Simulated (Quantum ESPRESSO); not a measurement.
# C K ELNES/XANES of LuC2 (Immm) from DFT, part 3 of 5

What does one-electron theory with a core hole give for the C K edge of LuC2 (Immm)?

Quantum ESPRESSO 7.5; X-ray absorption near-edge structure, plane-wave PAW LDA, one-electron final states by a Lanczos continued fraction.

So far. Step 2 (Ground state of the crystal): The mesh shows no gap, so the system is treated as a metal and the core electron is put at the Fermi level (neutral cell). Step 3 (Spectrum without a core hole, C atom 2): Main maxima below 24 eV (height): 1.1 eV (1.43), 2.7 eV (1.08), 8.6 eV (1.63), 12.4 eV (1.07), 16.6 eV (1.16) and 22.0 eV (1.14). A K edge sees empty p states on the absorber.

### 8. Spectrum with XCH, C atom 2

The Lanczos recursion gives the spectrum without computing empty bands; each polarisation needs a run of its own on the full k mesh. xe0 is set between filled and empty states, and states below it are cut, here at the Fermi level, which holds the excited electron. The file of filecore holds the core orbital, taken from the hole-free data set.

xspectra.in

```
&input_xspectra
   calculation='xanes_dipole', edge='K'
   prefix='x', outdir='tmp', xiabs=2, xe0=10.6417
   xonly_plot=.false., x_save_file='xanes.sav'
   xniter=3000, xcheck_conv=20, xerror=0.005
   xcoordcrys=.false., xepsilon(1)=1, xepsilon(2)=0, xepsilon(3)=0
/
&plot
   xnepoint=413, xemin=-10, xemax=45, terminator=.true., cut_occ_states=.true.
   xgamma=0.4
/
&pseudos
   filecore='../C.wfc'
/
&cut_occ
   cut_desmooth=0.1, cut_stepl=0.05, cut_stepu=0.05, cut_ierror=1e-5
/
6 6 6 0 0 0
```

xspectra_1.in, as its differences from xspectra.in of step 8:

```diff
@@ -5,3 +5,3 @@
    xniter=3000, xcheck_conv=20, xerror=0.005
-   xcoordcrys=.false., xepsilon(1)=1, xepsilon(2)=0, xepsilon(3)=0
+   xcoordcrys=.false., xepsilon(1)=0, xepsilon(2)=1, xepsilon(3)=0
 /
```

xspectra_2.in, as its differences from xspectra_1.in of step 8:

```diff
@@ -5,3 +5,3 @@
    xniter=3000, xcheck_conv=20, xerror=0.005
-   xcoordcrys=.false., xepsilon(1)=0, xepsilon(2)=1, xepsilon(3)=0
+   xcoordcrys=.false., xepsilon(1)=0, xepsilon(2)=0, xepsilon(3)=1
 /
```

Run with:

```bash
$ OMP_NUM_THREADS=1 mpirun --oversubscribe --bind-to none -np 4 xspectra.x -nk 4 -in xspectra.in > xspectra.out
```

The log of the run:

```text
     [... banner and references ...]
Reading input_file

     calculation: xanes_dipole

     xepsilon  [cartesian coordinates]:   1.000000   0.000000   0.000000

     xonly_plot: FALSE
        => complete calculation: Lanczos + spectrum plot

     filecore (core-wavefunction file): ../C.wfc

     main plot parameters:
        cut_occ_states: TRUE
        gamma_mode:  constant
        -> using xgamma [eV]:  0.40
        xemin [eV]: -10.00
        xemax [eV]:  45.00
        xnepoint:  413
        xe0 [eV]:  10.641700 (energy zero read in input file)

     WARNING: variable ef_r is obsolete

                      Reading SCF save directory: x.save

     tmp/x.save/

     Exchange-correlation= PZ
                           (   1   1   0   0   0   0   0)

     G-vector sticks info

     negative rho (up, down):  8.135E-04 0.000E+00

                           Getting the Fermi energy

     From SCF save directory:
        ehomo [eV]:   11.0057 (highest occupied level)
        elumo [eV]:   11.0156 (lowest occupied level)
        ef    [eV]:   11.0057

     -> ef (in eV) will be written in x_save_file

                           Energy zero of the spectrum

     -> ef will NOT be used as energy zero of the spectrum
       (because xe0 read in input file)

     G-vector sticks info

     bravais-lattice index     =            0
     lattice parameter (alat)  =      11.0976  a.u.
     unit-cell volume          =    1090.8070 (a.u.)^3
     number of atoms/cell      =           12
     number of atomic types    =            3
     number of electrons       =        77.00
     number of Kohn-Sham states=           48
     kinetic-energy cutoff     =      43.0000  Ry
     charge density cutoff     =     400.0000  Ry
     Exchange-correlation= PZ
                           (   1   1   0   0   0   0   0)

     celldm(1)=  11.097611  celldm(2)=   0.000000  celldm(3)=   0.000000
     celldm(4)=   0.000000  celldm(5)=   0.000000  celldm(6)=   0.000000

     crystal axes: (cart. coord. in units of alat)
               a(1) = (   0.605539  -0.795815   0.000000 )
               a(2) = (   0.605539   0.795815   0.000000 )
               a(3) = (   0.605539   0.000000   0.828085 )

     reciprocal axes: (cart. coord. in units 2 pi/alat)
               b(1) = (  0.825710 -0.628286 -0.603803 )
               b(2) = (  0.825710  0.628286 -0.603803 )
               b(3) = ( -0.000000  0.000000  1.207606 )

     PseudoPot. #1 for Lu:     Pseudo is Projector augmented-wave + core cor, Zval = 11.0

     ../pp/C.lda-n-kjpaw-1sch.UPF
     Pseudo is Projector augmented-wave + core cor, Zval =  5.0
     Shape of augmentation charge: PSQ
     Using radial grid of 1073 points,  4 beta functions with:
                l(1) =   0
                l(2) =   0
                l(3) =   1
                l(4) =   1
     Q(r) pseudized with 0 coefficients

     ../pp/C.lda-n-kjpaw.UPF
     Pseudo is Projector augmented-wave + core cor, Zval =  4.0
     Shape of augmentation charge: PSQ
     Using radial grid of 1073 points,  4 beta functions with:
                l(1) =   0
                l(2) =   0
                l(3) =   1
                l(4) =   1
     Q(r) pseudized with 0 coefficients

     atomic species   valence    mass     pseudopotential
     Lu               11.00     1.00000     Lu( 1.00)
     C0                5.00     1.00000     C ( 1.00)
     C                 4.00     1.00000     C ( 1.00)

      4 Sym. Ops. (no inversion) found

   Cartesian axes

     site n.     atom                  positions (alat units)
         1        Lu     tau(   1) = (   0.0000000   0.0000000   0.0000000  )
         2        Lu     tau(   2) = (   0.6055394   0.0000000   0.0000000  )
         3        Lu     tau(   3) = (   0.9083090  -0.3979077   0.4140423  )
         4        Lu     tau(   4) = (   0.9083090   0.3979077   0.4140423  )
         5        C0     tau(   5) = (   0.3027697   0.2863224   0.0000000  )
         6        C      tau(   6) = (   0.9083090   0.2863224   0.0000000  )
[...]
10        C      tau(  10) = (   0.6055394   0.1115853   0.4140423  )
        11        C      tau(  11) = (   0.3027697  -0.2863224   0.0000000  )
        12        C      tau(  12) = (   0.9083090  -0.2863224   0.0000000  )

     number of k points=   216  Marzari-Vanderbilt smearing, width (Ry)=  0.0150

     Number of k-points >= 100: set verbosity='high' to print them.

     Dense  grid:   147445 G-vectors     FFT dimensions: (  72,  72,  75)

     Smooth grid:    41579 G-vectors     FFT dimensions: (  48,  48,  48)

     The potential is recalculated from file :
     tmp/x.save/charge-density

     negative rho (up, down):  8.135E-04 0.000E+00
     Starting wfcs are   84 atomic wfcs
     Checking if some PAW data can be deallocated...

               Reading core wavefunction file for the absorbing atom

     ../C.wfc successfully read

                              Attributing the PAW radii
                     for the absorbing atom [units: Bohr radius]

        PAW proj 1: r_paw(l= 0)= 1.80  (1.5*r_cut)
        PAW proj 2: r_paw(l= 0)= 1.80  (1.5*r_cut)
        PAW proj 3: r_paw(l= 1)= 2.10  (1.5*r_cut)
        PAW proj 4: r_paw(l= 1)= 2.10  (1.5*r_cut)

        NB: The calculation will not necessary use all these r_paw values.
            - For a edge in the electric-dipole approximation,
              only the r_paw(l=1) values are used.
            - For a K edge in the electric-quadrupole approximation,
              only the r_paw(l=2) values are used.

            - For a L2 or L3 edge in the electric-quadrupole approximation,

              all projectors (s, p and d) are used.

     init_gipaw_1: projectors nearly linearly dependent:
     ntyp =  3, l/n1/n2 =  1 2 1  0.99384611

                          Starting XANES calculation
                     in the electric dipole approximation

     Method of calculation based on the Lanczos recursion algorithm
        - STEP 1: Construction of a kpoint-dependent Lanczos basis,
          in which the Hamiltonian is tridiagonal (each 'iter'
          corresponds to the calculation of one more Lanczos vector)
        - STEP 2: Calculation of the cross-section as a continued fraction
          averaged over the k-points.

     ... Begin STEP 1 ...

        Radial transition matrix element(s) used in the calculation of the
        initial vector of the Lanczos basis (|tilde{phi}_abs> normalized)
        | For PAW proj. (l=1) #1: radial matrix element =   0.223614813
        | For PAW proj. (l=1) #2: radial matrix element =   0.258003909

NB: the    54 k-point are not all listed below because npool=  4
        |-------------------------------------------------------------
        ! k-point #     1:  ( 0.0000,  0.0000,  0.0000),  0.0093,   1
        |-------------------------------------------------------------
 okvan= T
        |   Norm of the initial Lanczos vector: 0.17315785E+00
        |   Estimated error at iter     20:   1.00625692
        |   Estimated error at iter     40:   0.61092193
        |   Estimated error at iter     60:   0.39772041
        |   Estimated error at iter     80:   0.20660268
        |   Estimated error at iter    100:   0.17458705
[...]
!   => CONVERGED at iter    280 with error=  0.00282495
        |-------------------------------------------------------------
        ! k-point #     2:  ( 0.0000,  0.0000,  0.2013),  0.0093,   1
        |-------------------------------------------------------------
 okvan= T
        |   Norm of the initial Lanczos vector: 0.17317457E+00
[...]
!   => CONVERGED at iter    380 with error=  0.00414485
        |-------------------------------------------------------------
     [... 51 further k-points ...]
        ! k-point #    54:  ( 0.4129,  0.1047,  0.7044),  0.0093,   1
        |-------------------------------------------------------------
 okvan= T
        |   Norm of the initial Lanczos vector: 0.17318736E+00
[...]
|   Estimated error at iter    420:   0.01034837
        |   Estimated error at iter    440:   0.01277027
        |   Estimated error at iter    460:   0.00666938
        !   => CONVERGED at iter    480 with error=  0.00395574

     Results of STEP 1 successfully written in x_save_file
     x_save_file name:
     ->  xanes.sav
     x_save_file version:  2

     ... End STEP 1 ...

     ... Begin STEP 2 ...

     The spectrum is calculated using the following parameters:
        xe0 [eV]:   10.6417
        the occupied states are elimintate from the spectrum
        xemin [eV]: -10.00
        xemax [eV]:  45.00
        xnepoint:  413
        constant broadening parameter [eV]:    0.400
        Core level energy [eV]:  -284.2
         (from electron binding energy of neutral atoms in X-ray data booklet)

     Cross-section successfully written in xanes.dat

     ... End STEP 2 ...

                                END JOB XSpectra
```

Wall time 7.4 min (4 MPI ranks of Arm Neoverse V1, shared host); peak memory 0.21 GiB.

The C K spectrum, C atom 2, excited-electron core hole (neutral cell) (energy from the energy zero of the input (xe0, at the border of filled and empty states); intensity scaled to a mean of 1 over the first 20 eV; the points at xe0, where the cut of filled states can leave a spike, are interpolated; polarised curves are means over the symmetry-equivalent atoms):

```tsv
E (eV)	isotropic	ε ∥ x	ε ∥ y	ε ∥ z
-2.0	0.09	0.15	0.03	0.09
-1.0	0.21	0.40	0.05	0.19
0.0	1.15	2.33	0.16	0.96
1.0	1.42	2.56	0.34	1.36
2.0	0.90	1.27	0.31	1.13
3.0	0.78	0.66	0.32	1.36
4.0	0.65	0.51	0.31	1.13
5.0	1.05	0.68	0.40	2.08
6.0	1.05	0.66	0.66	1.82
7.0	1.53	1.36	1.20	2.04
8.0	1.58	2.07	1.07	1.60
9.0	1.24	1.79	0.76	1.17
10.0	0.78	1.09	0.52	0.74
11.0	0.66	0.79	0.58	0.61
12.0	0.82	1.07	0.77	0.64
13.0	0.89	0.79	1.28	0.59
14.0	0.92	0.56	1.79	0.40
15.0	1.41	0.55	3.13	0.55
16.0	1.06	0.64	1.87	0.67
17.0	0.81	0.48	1.20	0.74
18.0	0.64	0.39	0.94	0.60
19.0	0.63	0.33	0.93	0.62
20.0	0.77	0.41	1.29	0.60
21.0	0.84	0.56	1.35	0.61
22.0	0.91	0.72	1.19	0.82
23.0	0.72	0.86	0.75	0.55
24.0	0.79	1.18	0.71	0.47
25.0	0.76	0.93	0.76	0.59
26.0	0.74	0.56	0.91	0.76
27.0	0.67	0.47	0.92	0.64
28.0	0.65	0.54	0.80	0.62
29.0	0.61	0.48	0.72	0.64
30.0	0.47	0.43	0.55	0.43
31.0	0.41	0.41	0.44	0.38
32.0	0.49	0.48	0.52	0.47
```

Main maxima below 24 eV (height): 0.4 eV (1.65), 5.2 eV (1.10), 7.6 eV (1.67), 15.1 eV (1.42) and 21.8 eV (0.96). 

The total-energy difference is 286.07 eV. One term is added: -6.67 eV, since the hole is spin-paired here and a spin-polarised one costs that much less in the free atom (computed apart). The photon energy is then 279.40 eV. The functional leaves an error in such absolute values: in the free atom LDA prices this hole 2.9 eV below PBE (computed apart), and PBE is itself good to a few eV.

### 9. Another broadening

The final state's lifetime shortens with energy, so measured features broaden above the edge; the saved Lanczos coefficients are redrawn with a width that grows.

xspectra_plot.in

```
&input_xspectra
   calculation='xanes_dipole', edge='K'
   prefix='x', outdir='tmp', xiabs=2, xe0=10.6417
   xonly_plot=.true., x_save_file='xanes.sav'
   xniter=3000, xcheck_conv=20, xerror=0.005
   xcoordcrys=.false., xepsilon(1)=1, xepsilon(2)=0, xepsilon(3)=0
/
&plot
   xnepoint=413, xemin=-10, xemax=45, terminator=.true., cut_occ_states=.true.
   gamma_mode='variable', gamma_energy(1)=4, gamma_energy(2)=25, gamma_value(1)=0.3, gamma_value(2)=2.5
/
&pseudos
   filecore='../C.wfc'
/
&cut_occ
   cut_desmooth=0.1, cut_stepl=0.05, cut_stepu=0.05, cut_ierror=1e-5
/
6 6 6 0 0 0
```

Run with:

```bash
$ OMP_NUM_THREADS=1 xspectra.x -in xspectra_plot.in > xspectra_plot.out
```

The log of the run:

```text
     [... banner and references ...]
Reading input_file
     -------------------------------------------------------------------------

     calculation: xanes_dipole

     xonly_plot: TRUE
        => only the spectrum plot

     main plot parameters:
        cut_occ_states: TRUE
        gamma_mode:  variable
        -> first, constant up to point ( 4.00, 0.30) [eV]
        -> then, linear up to point (25.00, 2.50) [eV]
        -> finally, constant up to xemax
        xemin [eV]: -10.00
        xemax [eV]:  45.00
        xnepoint:  413
[...]
xemin [eV]: -10.00
        xemax [eV]:  45.00
        xnepoint:  413
        energy-dependent broadening parameter:
         -> first, constant up to point ( 4.00, 0.30) [eV]
         -> then, linear up to point (25.00, 2.50) [eV]
         -> finally, constant up to xemax
        Core level energy [eV]:  -284.2
         (from electron binding energy of neutral atoms in X-ray data booklet)

     Cross-section successfully written in xanes.dat

     -------------------------------------------------------------------------
                                END JOB XSpectra
     -------------------------------------------------------------------------
[key lines of the parts left out:]
Fermi level [eV]:  11.0057
```

The job ended after 9.5 s (1 MPI rank; peak memory 0.05 GiB).

With a Lorentzian half width 0.3 eV up to 4 eV, rising linearly to 2.5 eV at 25 eV, the maxima are 0.4 eV (1.87), 5.2 eV (1.10), 7.5 eV (1.52) and 15.0 eV (1.02).

### 10. Spectrum with XCH, other settings, C atom 2

This attempt departs from the first core-hole run: cut_occ_states from yes to no.

Edit xspectra.in of step 8 so:

```diff
@@ -8,3 +8,3 @@
 &plot
-   xnepoint=413, xemin=-10, xemax=45, terminator=.true., cut_occ_states=.true.
+   xnepoint=413, xemin=-10, xemax=45, terminator=.true., cut_occ_states=.false.
    xgamma=0.4
@@ -17,2 +17,2 @@
 /
-6 6 6 0 0 0
+3 3 3 0 0 0
```

Run with:

```bash
$ OMP_NUM_THREADS=1 mpirun --oversubscribe --bind-to none -np 4 xspectra.x -nk 4 -in xspectra.in > xspectra.out
```

The log of the run:

```text
     [... banner and references ...]
Reading input_file

     calculation: xanes_dipole

     xepsilon  [cartesian coordinates]:   1.000000   0.000000   0.000000

     xonly_plot: FALSE
        => complete calculation: Lanczos + spectrum plot

     filecore (core-wavefunction file): ../C.wfc

     main plot parameters:
        cut_occ_states: FALSE
        gamma_mode:  constant
        -> using xgamma [eV]:  0.40
        xemin [eV]: -10.00
        xemax [eV]:  45.00
        xnepoint:  413
        xe0 [eV]:  10.641700 (energy zero read in input file)

[...]
x_save_file name:
     ->  xanes.sav
     x_save_file version:  2

     ... End STEP 1 ...

     ... Begin STEP 2 ...

     The spectrum is calculated using the following parameters:
        xe0 [eV]:   10.6417
        the occupied states are NOT eliminated from the spectrum
        xemin [eV]: -10.00
        xemax [eV]:  45.00
        xnepoint:  413
        constant broadening parameter [eV]:    0.400
        Core level energy [eV]:  -284.2
         (from electron binding energy of neutral atoms in X-ray data booklet)

     Cross-section successfully written in xanes.dat

     ... End STEP 2 ...

                                END JOB XSpectra
```

Wall time 61 s (4 MPI ranks); peak memory 0.21 GiB.

The run finished. A setting was moved off its sound value on purpose, so it serves as a test and not as the result.

The fault put into the input: transitions to filled states aren't cut.

This run also has another mesh (3×3×3 against 6×6×6), so part of the 24 % r.m.s. difference comes from the mesh. Another feature, at 0.7 eV (1.92), becomes the highest below 16 eV; the one at 7.6 eV (1.67) is now at 7.5 eV (1.72).

```tsv
E (eV)	first run	this run
-2.0	0.09	0.52
-0.5	0.43	1.74
1.0	1.42	1.70
2.5	0.88	0.95
4.0	0.65	0.67
5.5	1.09	1.05
7.0	1.53	1.53
8.5	1.48	1.27
10.0	0.78	0.77
11.5	0.75	0.71
13.0	0.89	0.82
14.5	1.14	1.18
16.0	1.06	1.00
17.5	0.72	0.70
19.0	0.63	0.58
20.5	0.79	0.87
22.0	0.91	0.90
23.5	0.73	0.73
25.0	0.76	0.70
26.5	0.68	0.65
28.0	0.65	0.65
29.5	0.55	0.48
31.0	0.41	0.42
```

[end of part 3 of 5]

[Banner, clock and machine lines of the logs are left out without a mark of their own.]

[Logs are printed without paths, hosts, clocks, repeated set-up lines and the standing remarks that a program may print on its own settings, such as how far it seeks lower states.]

[Hosts, paths, dates, database ids (printed as entryN), source tags and the programs' standing remarks are cut or masked in the printed files.]

[Lists of maxima count a maximum above −3 eV only where it reaches 4 % of the highest in the window and stands out from its surroundings by 2 % of it (1.5 % where it reaches 55 %); shoulders and weaker maxima are passed over, and of the rest the first, up to two pre-edge ones and the few strongest are named.]
